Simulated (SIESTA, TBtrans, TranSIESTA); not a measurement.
# 5 atomic layers of CdS(001), S-terminated, between Ag(100) leads: electron transport, part 2 of 4

Which level of theory is enough for the transmission of 5 atomic layers of CdS(001), S-terminated, between Ag(100) leads? The current runs along the third cell vector; the first and last atoms are layers of the leads.

SIESTA 5.4.2, TranSIESTA 5.4.2 and TBtrans 5.4.2; PBE, numerical atomic orbitals (DZP), PseudoDojo norm-conserving files converted to PSML; other levels are named step by step (the session's first sound run).

So far. Step 2 (One principal layer of the lead): SIESTA lists orbital radii in bohr. The longest on the lead's atoms, 6.90 bohr, is 3.65 Å, so two such orbitals overlap up to 7.30 Å; the nearest atoms of layers two apart are 10.58 Å apart. The projectors of the pseudopotentials let the Hamiltonian reach a little farther than the overlap.

## Step 3: The junction at zero bias, case PBE, DZP

This step: PBE, numerical atomic orbitals (DZP), PseudoDojo norm-conserving files converted to PSML; open system by non-equilibrium Green functions (TranSIESTA 5.4.2).

The scattering region is made self-consistent with the leads attached; the density comes from a contour in the complex plane, and the charge is free to flow in or out.

File DEV.fdf:

```
SystemLabel DEV
NumberOfAtoms 31
NumberOfSpecies 3
%block ChemicalSpeciesLabel
  1 47 Ag
  2 16 S
  3 48 Cd
%endblock ChemicalSpeciesLabel
LatticeConstant 1.0 Ang
%block LatticeVectors
  4.150000 0.000000 0.000000
  0.000000 4.150000 0.000000
  0.000000 0.000000 33.970360
%endblock LatticeVectors
AtomicCoordinatesFormat Ang
%block AtomicCoordinatesAndAtomicSpecies
  0.000000 0.000000 1.037500 1
  2.075000 2.075000 1.037500 1
  2.075000 0.000000 3.112500 1
  0.000000 2.075000 3.112500 1
  0.000000 0.000000 5.187500 1
  2.075000 2.075000 5.187500 1
  2.075000 0.000000 7.262500 1
  0.000000 2.075000 7.262500 1
  0.000000 0.000000 9.337500 1
  2.075000 2.075000 9.337500 1
  2.075000 0.000000 11.412500 1
  0.000000 2.075000 11.412500 1
  0.000000 0.000000 12.945724 2
  2.075000 0.000000 14.446702 3
  2.075000 2.075000 15.947680 2
  0.000000 2.075000 17.448658 3
  0.000000 0.000000 18.949636 2
  2.075000 0.000000 20.482860 1
  0.000000 2.075000 20.482860 1
  0.000000 0.000000 22.557860 1
  2.075000 2.075000 22.557860 1
  2.075000 0.000000 24.632860 1
  0.000000 2.075000 24.632860 1
  0.000000 0.000000 26.707860 1
  2.075000 2.075000 26.707860 1
  2.075000 0.000000 28.782860 1
  0.000000 2.075000 28.782860 1
  0.000000 0.000000 30.857860 1
  2.075000 2.075000 30.857860 1
  2.075000 0.000000 32.932860 1
  0.000000 2.075000 32.932860 1
%endblock AtomicCoordinatesAndAtomicSpecies
XC.Functional GGA
XC.Authors PBE
PAO.BasisSize DZP
PAO.EnergyShift 0.01 Ry
PAO.SplitNorm 0.15
Mesh.Cutoff 300 Ry
ElectronicTemperature 300 K
Spin non-polarized
MaxSCFIterations 200
SCF.MustConverge true
SCF.DM.Tolerance 0.002
SCF.H.Tolerance 0.03 eV
TS.SCF.DM.Tolerance 0.0001
TS.SCF.H.Tolerance 2.205e-04 Ry
SCF.Mixer.Method Pulay
SCF.Mixer.Weight 0.05
SCF.Mixer.History 10
WriteMullikenPop 1
%block kgrid.MonkhorstPack
  6 0 0 0.0
  0 6 0 0.0
  0 0 2 0.0
%endblock kgrid.MonkhorstPack
%block TS.Elecs
  Left
  Right
%endblock TS.Elecs
%block TS.Elec.Left
  HS ELEC.TSHS
  DM-init bulk
  chemical-potential Left
  semi-inf-direction -A3
  electrode-position 1
  bulk true
  Eta 0.0001 eV
  Out-of-core true
  tbt.Out-of-core false
%endblock TS.Elec.Left
%block TS.Elec.Right
  HS ELEC.TSHS
  DM-init bulk
  chemical-potential Right
  semi-inf-direction +A3
  electrode-position end -1
  bulk true
  Eta 0.0001 eV
  Out-of-core true
  tbt.Out-of-core false
%endblock TS.Elec.Right
%block TS.ChemPots
  Left
  Right
%endblock TS.ChemPots
%block TS.ChemPot.Left
  mu V/2
  contour.eq
    begin
      C-Left
      T-Left
    end
%endblock TS.ChemPot.Left
%block TS.Contour.C-Left
  part circle
  from -130.0 eV + V/2 to -10 kT + V/2
  points 40
  method g-legendre
%endblock TS.Contour.C-Left
%block TS.Contour.T-Left
  part tail
  from prev to inf
  points 10
  method g-fermi
%endblock TS.Contour.T-Left
%block TS.ChemPot.Right
  mu -V/2
  contour.eq
    begin
      C-Right
      T-Right
    end
%endblock TS.ChemPot.Right
%block TS.Contour.C-Right
  part circle
  from -130.0 eV - V/2 to -10 kT - V/2
  points 40
  method g-legendre
%endblock TS.Contour.C-Right
%block TS.Contour.T-Right
  part tail
  from prev to inf
  points 10
  method g-fermi
%endblock TS.Contour.T-Right
TS.Elecs.Neglect.Principal true
TS.Contours.Eq.Pole 2.5 eV
%block TS.Contours.nEq
  neq
%endblock TS.Contours.nEq
%block TS.Contour.nEq.neq
  part line
  from -|V|/2 - 5 kT to |V|/2 + 5 kT
  delta 0.02 eV
  method mid-rule
%endblock TS.Contour.nEq.neq
Diag.ParallelOverK true
SaveElectrostaticPotential true
DM.UseSaveDM true
SolutionMethod transiesta
TS.Voltage 0 eV
TS.SCF.dQ.Converge false
TS.Contours.nEq.Eta 0.005 eV
```

Launch:

```console
$ OMP_NUM_THREADS=1 mpirun -n 4 siesta DEV.fdf > dzp.scf0.out
```

Log:

```text
[set-up: chosen lines alone; mixer, timer, moment and ruler lines and repeats of a warning are left out throughout]
                           *  WELCOME TO SIESTA  *
reinit: Reading from file DEV.fdf
reinit: System Label: DEV
Semicore shell(s) with  8 electrons included in the valence for Ag
Semicore shell(s) with  8 electrons included in the valence for Cd
# WARNING: This information might be incomplete!
siesta: System type = bulk
initatomlists: Number of atoms, orbitals, and projectors:     31   571   558
redata: Spin configuration                          = none
redata: Mesh Cutoff                                 =   300.0000 Ry
redata: Max. number of SCF Iter                     =      200
Total number of electrons:   552.000000
siesta: k-grid: Number of k-points = 46
Electrode: Left has very few k-points in the semi-infinite direction, at least 20 is recommended.
ts: Voltage                                         =    0.0000 Volts
ts: Electronic temperature                          =  300.000000 K
ts: Solution method                                 =    BTD
ts:           >> Electrodes <<
ts: >> Left
ts:   Semi-infinite direction for electrode         = negative wrt. E3
ts:   Chemical shift                                =    0.000000 eV
ts:   Electronic temperature                        =  300.000000 K
ts:   Bulk H, S in electrode region                 =    T
ts: >> Right
ts:   Semi-infinite direction for electrode         = positive wrt. E3
ts:   Chemical shift                                =    0.000000 eV
ts:   Electronic temperature                        =  300.000000 K
ts:   Bulk H, S in electrode region                 =    T
ts:            >> Residual contour <<
ts:    Number of poles                              =   16
ts:          >> Equilibrium contour <<
 Left principal cell is perfect!
 Right principal cell is perfect!
Attempting to read DM, EDM from TSDE file... Failed...
Attempting to read DM from file... Failed...
transiesta: Initialization run using siesta
InitMesh: MESH = 48 x 48 x 360 = 829440
InitMesh: Mesh cutoff (required, used) =   300.000   310.389 Ry
[...]
iscf     Eharris(eV)        E_KS(eV)     FreeEng(eV)     dDmax    Ef(eV) dHmax(eV)
   scf:    1  -119516.569105  -119904.596675  -119904.622608  1.565521 -0.437248 82.846749
   scf:    2  -118528.614493  -119566.378510  -119566.412714  0.708822  0.625182236.208960
   scf:    3  -120106.849058  -119992.794821  -119992.821786  0.321436 -0.566282 43.827398
   scf:    4  -120066.785073  -120031.858316  -120031.879923  0.248344 -1.097685 36.655924
   scf:    5  -120103.046296  -120082.769962  -120082.784105  0.625125 -2.415914 21.496195
   scf:    6  -120085.806486  -120084.424625  -120084.438865  0.018451 -2.489092 15.670795
   scf:    7  -120086.495312  -120085.851633  -120085.863470  0.033616 -2.623908  6.088801
   scf:    8  -120086.171487  -120086.067594  -120086.079218  0.005329 -2.637002  4.008641
   scf:    9  -120086.156685  -120086.178694  -120086.191121  0.017619 -2.670289  0.690591
   scf:   10  -120086.135899  -120086.190668  -120086.202567  0.011832 -2.701086  2.253345
   scf:   11  -120085.968512  -120086.169646  -120086.181434  0.015727 -2.675081  3.161802
   scf:   12  -120086.236258  -120086.230629  -120086.242430  0.004797 -2.717919  0.208206
   scf:   13  -120086.231725  -120086.232671  -120086.244563  0.004004 -2.713412  0.254967
   scf:   14  -120086.232307  -120086.233303  -120086.245183  0.006956 -2.708449  0.213415
   scf:   15  -120086.235458  -120086.234792  -120086.246634  0.005437 -2.727970  0.048075
   scf:   16  -120086.234864  -120086.234879  -120086.246706  0.001461 -2.730141  0.079677
   scf:   17  -120086.235003  -120086.234961  -120086.246795  0.001277 -2.733334  0.013340
SCF Convergence by DM+H criterion
max |DM_out - DM_in|         :     0.0012766802
max |H_out - H_in|      (eV) :     0.0133397065
SCF cycle converged after 17 iterations
[...]
*  WELCOME TO TRANSIESTA  *
[...]
transiesta: Initializing bulk DM in electrodes.
[...]
transiesta: Charge distribution, target =    552.00000
Total charge                  [Q]  :    551.98088
Device                        [D]  :    247.32063
Left                          [E1] :   151.30580
Left                 / device [C1] :     0.65302
Right                         [E2] :   151.30580
Right                / device [C2] :     0.70143
Other                         [O]  :      0.69420
Excess charge                [dQ]  : -1.91226E-02
ts-q:         D        E1        C1        E2        C2         dQ
ts-q:   247.334   151.306     0.716   151.306     0.801  0.157E+00
[...]
iscf     Eharris(eV)        E_KS(eV)     FreeEng(eV)     dDmax    Ef(eV) dHmax(eV)
ts-scf:    1  -142294.311379  -142291.687501  -142291.687501  0.022731 -2.733334  2.247730
ts-q:   247.357   151.306     0.683   151.306    -0.241 -0.895E+00
ts-scf:    2  -142223.378000  -142265.342664  -142265.342664  0.213082 -2.733334 25.398205
ts-q:   247.301   151.306     0.453   151.306     0.624 -0.316E+00
ts-scf:    3  -142291.231363  -142284.128265  -142284.128265  0.180720 -2.733334  5.300820
ts-q:   247.327   151.306     0.679   151.306     0.730  0.415E-01
ts-scf:    4  -142295.375356  -142289.931564  -142289.931564  0.045405 -2.733334  0.650712
ts-q:   247.322   151.306     0.674   151.306     0.721  0.232E-01
ts-scf:    5  -142289.498611  -142289.719333  -142289.719333  0.001880 -2.733334  0.423681
ts-q:   247.320   151.306     0.670   151.306     0.692 -0.119E-01
ts-scf:    6  -142288.697491  -142289.221152  -142289.221152  0.006262 -2.733334  0.298248
ts-q:   247.329   151.306     0.688   151.306     0.735  0.579E-01
ts-scf:    7  -142291.432615  -142290.325866  -142290.325866  0.008576 -2.733334  0.864454
ts-q:   247.325   151.306     0.678   151.306     0.713  0.215E-01
ts-scf:    8  -142289.268096  -142289.807414  -142289.807414  0.004501 -2.733334  0.309552
ts-q:   247.325   151.306     0.687   151.306     0.713  0.314E-01
ts-scf:    9  -142290.308182  -142290.056342  -142290.056342  0.002665 -2.733334  0.234699
ts-q:   247.325   151.306     0.672   151.306     0.710  0.127E-01
ts-scf:   10  -142289.441091  -142289.754550  -142289.754550  0.002867 -2.733334  0.364964
ts-q:   247.322   151.306     0.669   151.306     0.697 -0.563E-02
ts-scf:   11  -142289.166839  -142289.466548  -142289.466548  0.002627 -2.733334  0.105872
ts-q:   247.323   151.306     0.679   151.306     0.699  0.681E-02
ts-scf:   12  -142289.833191  -142289.647593  -142289.647593  0.001894 -2.733334  0.179565
ts-q:   247.323   151.306     0.674   151.306     0.700  0.257E-02
ts-scf:   13  -142289.485228  -142289.567772  -142289.567772  0.001123 -2.733334  0.016268
ts-q:   247.323   151.306     0.675   151.306     0.702  0.521E-02
ts-scf:   14  -142289.650022  -142289.608284  -142289.608284  0.000255 -2.733334  0.027040
ts-q:   247.323   151.306     0.674   151.306     0.701  0.369E-02
ts-scf:   15  -142289.560163  -142289.584591  -142289.584591  0.000190 -2.733334  0.002303
ts-q:   247.323   151.306     0.674   151.306     0.701  0.378E-02
ts-scf:   16  -142289.589051  -142289.586799  -142289.586799  0.000063 -2.733334  0.002596
SCF Convergence by DM+H criterion
max |DM_out - DM_in|         :     0.0000630771
max |H_out - H_in|      (eV) :     0.0025955769
     Q(TS) - Q(dev)          :     0.0037800483
SCF cycle converged after 16 iterations
[...]
siesta: E_KS(eV) =          -120086.2617
[...]
Max    0.828721    constrained
[...]
Max    0.828721    constrained
[...]
transiesta: Charge distribution, target =    552.00000
Total charge                  [Q]  :    552.00378
Device                        [D]  :    247.32277
Left                          [E1] :   151.30580
Left                 / device [C1] :     0.67437
Right                         [E2] :   151.30580
Right                / device [C2] :     0.70083
Other                         [O]  :      0.69420
Excess charge                [dQ]  :  3.78005E-03
[...]
siesta: Final energy (eV):
siesta:  Band Struct. =  -17635.308898
siesta:       Kinetic =   41156.132551
siesta:       Hartree =   75325.903077
siesta:         Edftu =       0.000000
siesta:       Eso     =       0.000000
siesta:    Ext. field =       0.000000
siesta:         Exch. =  -16969.156743
siesta:         Corr. =    -990.521570
siesta:     Bulk bias =       0.000000
siesta:   Exch.-corr. =  -17959.678314
siesta:  Ion-electron = -194334.303294
siesta:       Ion-ion =  -24274.315686
siesta:       Ekinion =       0.000000
siesta: D3 dispersion =       0.000000
siesta:         Total = -120086.261666
ts:         E-dN  =       0.000000
ts:     Band Stru =   -7794.136635
ts:       Kinetic =   18105.779067
ts:      Ion-elec = -193487.274943
ts:         Total = -142289.586799
siesta:         Fermi =      -2.733334
siesta: Atomic forces (eV/Ang):
siesta:      1   -0.000000   -0.000000    0.001191
siesta:      2    0.000000    0.000000    0.001184
siesta:      3    0.000000    0.000000    0.001986
siesta:      4    0.000000    0.000000    0.002258
siesta:      5   -0.000000    0.000000    0.037954
siesta:      6   -0.000000   -0.000000    0.065891
siesta:      7   -0.000000    0.000000    0.062697
siesta:      8    0.000000   -0.000000    0.109873
siesta:      9   -0.000000   -0.000000   -0.108966
siesta:     10    0.000000    0.000000   -0.144774
siesta:     11   -0.000000    0.000000   -0.828721
siesta:     12   -0.000000    0.000000   -0.123777
siesta:     13    0.000000   -0.000000    0.709209
siesta:     14   -0.000000   -0.000000    0.578547
siesta:     15    0.000000    0.000000   -0.000241
siesta:     16   -0.000000   -0.000000   -0.578794
siesta:     17    0.000000    0.000000   -0.710207
siesta:     18   -0.000000    0.000000    0.123875
siesta:     19   -0.000000    0.000000    0.827733
siesta:     20   -0.000000    0.000000    0.084497
siesta:     21    0.000000    0.000000    0.044503
siesta:     22    0.000000   -0.000000    0.034308
siesta:     23    0.000000   -0.000000    0.047607
siesta:     24    0.000000   -0.000000   -0.078970
siesta:     25   -0.000000    0.000000   -0.142595
siesta:     26   -0.000000    0.000000   -0.011978
siesta:     27   -0.000000    0.000000    0.003737
siesta:     28    0.000000    0.000000   -0.001758
siesta:     29   -0.000000    0.000000   -0.000579
siesta:     30   -0.000000    0.000000   -0.001018
siesta:     31    0.000000   -0.000000   -0.001021
siesta: ----------------------------------------
siesta:    Tot    0.000000    0.000000    0.003652
[...]
WARNING: BASIS_ENTHALPY and BASIS_HARRIS_ENTHALPY files are deprecated. They will be removed in future releases.
[...]
Mulliken Atomic Populations:
Atom #   charge [q] valence [e]  Species
     1    -0.000000   19.000000  Ag
     2     0.000000   19.000000  Ag
     3    -0.000000   19.000000  Ag
     4    -0.000000   19.000000  Ag
     5    -0.000366   19.000366  Ag
     6    -0.001500   19.001500  Ag
     7     0.004995   18.995005  Ag
     8     0.006784   18.993216  Ag
     9    -0.053151   19.053151  Ag
    10    -0.042906   19.042906  Ag
    11    -0.024741   19.024741  Ag
    12     0.068116   18.931884  Ag
    13    -0.177249    6.177249  S
    14     0.351834   19.648166  Cd
    15    -0.267203    6.267203  S
    16     0.351842   19.648158  Cd
    17    -0.177242    6.177242  S
    18     0.068333   18.931667  Ag
    19    -0.024951   19.024951  Ag
    20    -0.050051   19.050051  Ag
    21    -0.033014   19.033014  Ag
    22     0.001694   18.998306  Ag
    23    -0.001686   19.001686  Ag
    24     0.000707   18.999293  Ag
    25    -0.003976   19.003976  Ag
    26    -0.000196   19.000196  Ag
    27     0.000148   18.999852  Ag
    28    -0.000000   19.000000  Ag
    29     0.000001   18.999999  Ag
    30    -0.000000   19.000000  Ag
    31     0.000000   19.000000  Ag
--------------------
 Total    -0.003780
[...]
Job completed
Job completed
```

Run time: 6.8 min. Hardware: 4 MPI ranks of Arm Neoverse V1, shared host; peak memory 1.3 GiB.

Numbers from this step:

* orbitals: 571
* excess charge of the open region: 0.00378 e

The open region is not held to a fixed charge; it ends 0.0038 electron over neutrality, which is small.

[end of part 2 of 4]

[Logs are printed without paths, hosts, clocks, repeated set-up lines and the standing remarks that a program may print on its own settings, such as how far it seeks lower states.]

[Hosts, paths, dates, database ids (printed as entryN), source tags and the programs' standing remarks are cut or masked in the printed files.]

[The hand estimate by Mott's formula is printed only where it lies within 25 % of the full integral.]
